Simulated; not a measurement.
# IrCl3 monolayer in a perpendicular field, part 2 of 3

What dipole does a perpendicular field induce in the IrCl3 monolayer, and does the gap follow? A positive field points along +c.

Plane-wave DFT, PBE-D3(BJ), built-in PAW.

So far, gap on the k-mesh (eV): step 2 (relaxation) 2.08.

### 3. Atoms held, field 0

A sawtooth potential applies the field, turning back in the middle of the vacuum. With the dipole correction the typed value is the field outside the slab. The induced dipole is small, so the SCF threshold is tight.

The cell differs from the one that the last finished run ended in (c 36.449 → 20.598 Å).

The input, input.yaml:

```yaml
crystal:
  lattice:
    - [6.0647378629, 0.0, 0.0]
    - [-3.0323689315, 5.2522170566, 0.0]
    - [0.0, 0.0, 20.5983155421]
  atoms:
    - { symbol: Cl, position: [0.648807892, 0.0, 0.4369289315] }
    - { symbol: Cl, position: [0.0, 0.648807892, 0.4369289315] }
    - { symbol: Cl, position: [0.351192108, 0.351192108, 0.4369289315] }
    - { symbol: Ir, position: [0.3333333333, 0.6666666667, 0.5] }
    - { symbol: Ir, position: [0.6666666667, 0.3333333333, 0.5] }
    - { symbol: Cl, position: [0.351192108, 0.0, 0.5630710685] }
    - { symbol: Cl, position: [0.0, 0.351192108, 0.5630710685] }
    - { symbol: Cl, position: [0.648807892, 0.648807892, 0.5630710685] }
kpoints:
  mp_grid: { grid: [12, 12, 1] }
  band_path:
    path: [[0, 0, 0], [0.5, 0, 0], [0.33333333, 0.33333333, 0], [0, 0, 0]]
    npoints: 16
hamiltonian:
  xc: pbe
  dispersion: d3bj
scf:
  occupations: { method: fermi_dirac, width: 0.02585 }
  convergence: { dr2_threshold: 1.0e-10 }
efield:
  axis: 3
  dipole_correction: true
  ramp_position: 0.97
  ramp_width: 0.06
  amplitude: 0
output:
  dos: { projected: true, e_range: [-6, 5] }
  write_potential: true
  write_density: true
  volumetric_format: npy
  elf: true
```

Started as:

```sh
dft run input.yaml --threads 2 --pin off --max-ram 3072MiB --backend cpu --events-out ev --progress --plain --runs-dir out
```

Numbers of over 12 decimals in the logs are rounded to 6 here.

The program printed:

```text
[...]
Crystal: 8 atoms, lattice volume = 656.125 Å³
Basis set: ecut = 420 eV, 12771 PW (Γ)
Bands: 46, of which v1, the nominal top of the filled ones, is band 38 counted from 1 (37 counted from 0)
Symmetry: 6 space group operations
k-points: 19 of 144 (time reversal used)
[...]
SCF iter   1: F=—  HF=-30353.053516 eV  |F-HF|=—  |Δ(HF+E_count)|=         —  Δρ=8.86e-4  dr2=5.68e-3  ethr=1.77e-3  p=0.000 e·Å  D=2.46e-14 V/Å  ΔV_dip=-0.00 eV  dr2_dipole=1.61e-12  V_vac-E_F(+/−)=5.24/5.24 eV  ⟨swp⟩=10.5  Hψ=4158  notcnv=0
efield: sawtooth ramp at fractional position 0.9700 (set: `efield.ramp_position`, or a place that a band, a saddle search or an elastic batch's reference lends), width 0.0600; the density the first Hamiltonian is built on has a dipole p = 0.000 e·Å; the dipole correction subtracts the counter field D = 2.46e-14 V/Å, which shifts the + side's vacuum level by -0.00 eV against the − side's; the planar-averaged density in the ramp window peaks in size at 6.3e-6 e/Å³
[...]
SCF iter   2: F=—  HF=-30353.060446 eV  |F-HF|=—  |Δ(HF+E_count)|=   6.93e-3  Δρ=5.24e-4  dr2=1.58e-3  ethr=7.48e-6  p=0.000 e·Å  D=7.68e-7 V/Å  ΔV_dip=-0.00 eV  dr2_dipole=5.05e-12  V_vac-E_F(+/−)=5.17/5.17 eV  ⟨swp⟩=2.8  Hψ=2040  notcnv=0  defer=76
[...]
SCF iter  10: F=-30353.062956 eV  HF=-30353.062956 eV  |F-HF|=4.00e-11  |Δ(HF+E_count)|=  1.46e-10  Δρ=4.17e-8  dr2=6.34e-12  ethr=1.00e-12  p=-0.000 e·Å  D=-5.51e-8 V/Å  ΔV_dip=0.00 eV  dr2_dipole=3.45e-13  V_vac-E_F(+/−)=5.11/5.11 eV  ⟨swp⟩=13.1  Hψ=3180  notcnv=0
SCF 1 converged in 10 iterations: F = -30353.062956 eV  dr2 = 6.34e-12
[...]
NSCF: frozen V_eff on 49 k-points
efield: sawtooth ramp at fractional position 0.9700 (kept from the solve that this one continues, or follows in the run), width 0.0600; the density the first Hamiltonian is built on has a dipole p = -0.000 e·Å; the dipole correction subtracts the counter field D = -5.51e-8 V/Å, which shifts the + side's vacuum level by +0.00 eV against the − side's; the planar-averaged density in the ramp window peaks in size at 1.4e-6 e/Å³
WARN: The output density's exchange-correlation potential varies sharply where the density is thin. Do not read a vacuum level from v_tot or v_xc, or from such a field of the output density. On a cell that repeats whose density bears no net charge and no dipole along the vacuum's axis use v_es (v_loc + v_h of the components); under efield.dipole_correction with no amplitude use v_es + v_field, which holds any externa [...]
SCF converged after 10 iterations
Free energy (F): -30353.062956 eV
[...]
Internal energy: -30353.062956 eV  (E = F + TS)
E sigma→0 (E₀):  -30353.062956 eV
Fermi energy:    -1.765624 eV
Dipole field:    D = 0.000000 V/Å  (p = 0.000001 e·Å, saw-weighted, corrected)
Work function:   Φ+ = 5.1113 eV   Φ− = 5.1113 eV
Levels:          The Fermi level and band energies are counted from a zero that moves with the ramp; work functions are not
[...]
--- Band table (eV; the first three rows and the last of 19) ---
  k-point 0: bands = [... 34 lower, -3.4614, -3.1833, -2.9088, -2.9088, -0.6116, -0.6116, -0.3618, -0.3618, ... 4 higher]
  k-point 1: bands = [... 34 lower, -3.4298, -3.1600, -2.9163, -2.9088, -0.6167, -0.6095, -0.4015, -0.3657, ... 4 higher]
  k-point 2: bands = [... 34 lower, -3.3676, -3.0890, -2.9331, -2.9024, -0.6285, -0.6078, -0.4880, -0.3796, ... 4 higher]
  k-point 18: bands = [... 34 lower, -3.3950, -3.0911, -2.8630, -2.8630, -0.6753, -0.5759, -0.5759, -0.3505, ... 4 higher]
```

It took 30 s on 2 threads of Intel Xeon Platinum 8559C (Emerald Rapids), shared host; peak memory 1.3 GiB; 60 s of CPU time.

The column dr2 measures how far the density is from self-consistency, as an energy; F and HF (Harris–Foulkes) agree once it is small.

This step gave:

```yaml
gap_on_the_k_mesh: 2.075 eV
dipole_along_the_normal: 1.38e-6 e·Å
gap_along_the_path: 2.072 eV
smallest_direct_gap_along_the_path: 2.081 eV
ionisation_energy_upper_face: 6.140 eV
electron_affinity_upper_face: 4.068 eV
gap_the_smaller_of_path_and_mesh: 2.072 eV
```

Running mean over a fixed 2.7 Å (it still follows the layers) of the planar mean; the ramp of the sawtooth is left out. Table of electron's electrostatic potential energy less the Fermi level by z:

```
z (Å)  electron's electrostatic potential energy less the Fermi level (eV)
  3.0                                                                 5.11
  3.5                                                                 5.11
  4.0                                                                 5.11
  4.5                                                                 5.11
  5.0                                                                 5.11
  5.5                                                                 5.11
  6.0                                                                 5.09
  6.5                                                                 5.01
  7.0                                                                 4.57
  7.5                                                                 2.95
  8.0                                                                0.717
  8.5                                                                -1.34
  9.0                                                                -3.60
  9.5                                                                -5.61
 10.0                                                                -6.65
 10.5                                                                -6.73
 11.0                                                                -5.91
 11.5                                                                -4.04
 12.0                                                                -1.76
 12.5                                                                0.303
 13.0                                                                 2.52
 13.5                                                                 4.34
 14.0                                                                 4.97
 14.5                                                                 5.08
 15.0                                                                 5.11
 15.5                                                                 5.11
 16.0                                                                 5.11
 16.5                                                                 5.11
 17.0                                                                 5.11
 17.5                                                                 5.11
```

The density of states has structure finer than the step of the table below, so its rows give means over 0.2 eV, whole bins alone (the curve runs from -6 to 3.04 eV). Peaks (eV: height): -5.64: 25.0, -1.70: 42.3, -1.09: 59.6, 1.06: 64.8, 1.14: 50.0, 1.25: 24.1, 1.33: 24.9.

The density of states by energy, zero at the Fermi level of the run, which the smearing sets inside the gap; means over each step:

```
energy (eV)  density of states (states/eV a cell)
       -5.8                                  8.58
       -5.6                                  9.82
       -5.4                                  4.22
       -5.2                                  3.56
       -5.0                                  8.43
       -4.8                                  6.84
       -4.6                                  5.57
       -4.4                                  4.33
       -4.2                                  8.36
       -4.0                                  10.2
       -3.8                                  5.73
       -3.6                                  13.7
       -3.4                                  6.36
       -3.2                                  11.6
       -3.0                                  3.34
       -2.8                                     0
       -2.6                                     0
       -2.4                                     0
       -2.2                                  2.99
       -2.0                                  6.39
       -1.8                                  5.86
       -1.6                                  15.9
       -1.4                                  1.83
       -1.2                                  13.1
       -1.0                                  9.87
       -0.8                                     0
       -0.6                                     0
       -0.4                                     0
       -0.2                                     0
        0.0                                     0
        0.2                                     0
        0.4                                     0
        0.6                                     0
        0.8                                     0
        1.0                                  11.0
        1.2                                  19.3
        1.4                                  9.47
        1.6                                     0
```

Projected DOS per atom over height of the atomic layer and energy from the Fermi level. Layers: Cl3 Ir2 Cl3 from below.

Ten even steps from '_' (0.0 states/eV) to '@' (4.9 states/eV), each cell a mean:
```
______
______
______
______
::@@::
______
______
______
______
______
..@@..
..**..
__==__
______
______
--__--
::..::
::..::
......
......
......
::..::
```
Columns: height of the atomic layer (Å) from 9 to 11.6; rows upwards: energy from the Fermi level (eV) from -5.96 to 3.04.

The electronic bands at the labelled points (eV, zero at the Fermi level of the run, which the smearing sets inside the gap):

```
  point  band 35  band 36  band 37  band 38  band 39  band 40  band 41  band 42
      Γ    -1.70    -1.42    -1.14    -1.14     1.15     1.15     1.40     1.40
halfway    -1.57    -1.25    -1.17    -1.11     1.13     1.14     1.22     1.36
      M    -1.64    -1.24    -1.07    -1.03     1.05     1.14     1.27     1.28
halfway    -1.65    -1.26    -1.08    -1.08     1.07     1.15     1.25     1.35
      K    -1.63    -1.33    -1.10    -1.10     1.09     1.19     1.19     1.42
halfway    -1.55    -1.23    -1.16    -1.12     1.06     1.19     1.22     1.35
      Γ    -1.70    -1.42    -1.14    -1.14     1.15     1.15     1.40     1.40
```

ELF in the ca plane at fractional y = 0.333, with atoms of Cl and Ir within 0.2 Å of it. It is the smooth field of the valence electrons, not physical close to the nuclei.

Ten even steps from '0' (0.00) to '9' (0.90), each cell a mean:
```
00000000000000000000000148857998520000000000
00000000000000000000011236999986310000000000
00000000000000000000123532577653100000000000
00000000000000000000135763232210000000000000
00000000000000000001257657531000000000000000
00000000000000000001257657631000000000000000
00000000000000000012233577421000000000000000
00000000000000002456763355210000000000000000
00000000000000025799897422100000000000000000
00000000000000136998678620000000000000000000
00000000000000137998569620000000000000000000
00000000000000025899899610000000000000000000
00000000000000013678997311344320000000000000
00000000000000000235552115888763100000000000
00000000000000000000000038989986310000000000
00000000000000000000000158857998520000000000
```
Columns run along c (16.0 Å, from fractional 0.08 to 0.86 of the cell), rows up along a (6.1 Å). Atoms in or near the plane, at fractional coordinates: Cl at (0.44, 0.35), Ir at (0.50, 0.67), Cl at (0.56, 0.00).

Electrostatic potential energy in the ca plane at fractional y = 0.333, with atoms of Cl and Ir within 0.2 Å of it. With pseudopotentials it is smooth inside the atoms' cores, unlike the true potential.

Ten even steps from '0' (-47 eV) to '9' (3 eV), each cell a mean:
```
99999999999999999999999986100389999999999999
99999999999999999999999887423699999999999999
99999999999999999999997656778999999999999999
99999999999999999999973001689999999999999999
99999999999999999999960000389999999999999999
99999999999999999999860000389999999999999999
99999999999999999999972001689999999999999999
99999999999999999998876546899999999999999999
99999999999999999985347888999999999999999999
99999999999999999961004899999999999999999999
99999999999999999950003899999999999999999999
99999999999999999972016899999999999999999999
99999999999999999987678999999999999999999999
99999999999999999999999999877899999999999999
99999999999999999999999997311589999999999999
99999999999999999999999996000389999999999999
```
Columns run along c (16.0 Å, from fractional 0.08 to 0.86 of the cell; values clipped at the 3rd and 97th percentile), rows up along a (6.1 Å). Atoms in or near the plane, at fractional coordinates: Cl at (0.44, 0.35), Ir at (0.50, 0.67), Cl at (0.56, 0.00).

Valence density in the ca plane at fractional y = 0.333, with atoms of Cl and Ir within 0.2 Å of it. It is the smooth field of the valence electrons, not physical close to the nuclei.

Ten steps, logarithmic in the rise over the least value, from '0' (0.0 e/Å³) to '9' (8.6 e/Å³), each cell a mean:
```
00000000000000000000011135656641000000000000
00000000000000000000112234566431000000000000
00000000000000000001124554444310000000000000
00000000000000000001246887532100000000000000
00000000000000000001258999631000000000000000
00000000000000000001258999631000000000000000
00000000000000000011246897531000000000000000
00000000000000000123444565321000000000000000
00000000000000000245665432211000000000000000
00000000000000001356565321110000000000000000
00000000000000001356466321000000000000000000
00000000000000000246665311100000000000000000
00000000000000000134543211222100000000000000
00000000000000000012222123444310000000000000
00000000000000000000111124666531000000000000
00000000000000000000000135645641000000000000
```
Columns run along c (16.0 Å, from fractional 0.08 to 0.86 of the cell), rows up along a (6.1 Å). Atoms in or near the plane, at fractional coordinates: Cl at (0.44, 0.35), Ir at (0.50, 0.67), Cl at (0.56, 0.00).

The gap is 2.07 eV, with the valence edge 6.14 eV and the conduction edge 4.07 eV under the upper vacuum level. Spin-orbit coupling, left out in this run, matters for the bands of elements this heavy.

### 4. Atoms held, field 0.1 V/Å

Edit input.yaml of step 3 so:

```diff
@@ -30,5 +30,4 @@
   ramp_width: 0.06
-  amplitude: 0
+  amplitude: 0.1
 output:
-  dos: { projected: true, e_range: [-6, 5] }
   write_potential: true
@@ -36,2 +35 @@
   volumetric_format: npy
-  elf: true
```

The program printed:

```text
[...]
Crystal: 8 atoms, lattice volume = 656.125 Å³
Basis set: ecut = 420 eV, 12771 PW (Γ)
Bands: 46, of which v1, the nominal top of the filled ones, is band 38 counted from 1 (37 counted from 0)
Symmetry: 6 space group operations
k-points: 19 of 144 (time reversal used)
[...]
k-point 0: bands = [... 34 lower, -3.4617, -3.1836, -2.9091, -2.9091, -0.6120, -0.6120, -0.3622, -0.3622, ... 4 higher]
  k-point 1: bands = [... 34 lower, -3.4302, -3.1602, -2.9166, -2.9090, -0.6171, -0.6099, -0.4018, -0.3660, ... 4 higher]
  k-point 2: bands = [... 34 lower, -3.3680, -3.0892, -2.9334, -2.9027, -0.6289, -0.6082, -0.4883, -0.3799, ... 4 higher]
  k-point 18: bands = [... 34 lower, -3.3953, -3.0914, -2.8632, -2.8632, -0.6757, -0.5763, -0.5763, -0.3508, ... 4 higher]
[key lines of the parts left out:]
SCF converged after 11 iterations
Free energy (F): -30353.066517 eV
Fermi energy:    -1.765952 eV
Dipole field:    D = 0.019644 V/Å  (p = 0.071228 e·Å, saw-weighted, corrected)
```

It took 30 s on 2 threads; peak memory 1.2 GiB.

The dipole is 0.0712 e·Å, and the gap 2.072 eV.

(Continued in part 3 of 3.)

[Logs are printed without paths, hosts, clocks, repeated set-up lines and the standing remarks that a program may print on its own settings, such as how far it seeks lower states.]

[Hosts, paths, dates, database ids (printed as entryN), source tags and the programs' standing remarks are cut or masked in the printed files.]

[Maps of the electrostatic potential energy from the program leave out the sawtooth potential of an applied field or a dipole correction, so their vacuum need not be flat; planar profiles and work functions include it.]

[The density of states shown here was stored with 400 of the rows of the run's finer table, so its peaks can read low, often by over a quarter, or be missed, and its means over a window can be off by a tenth or more.]
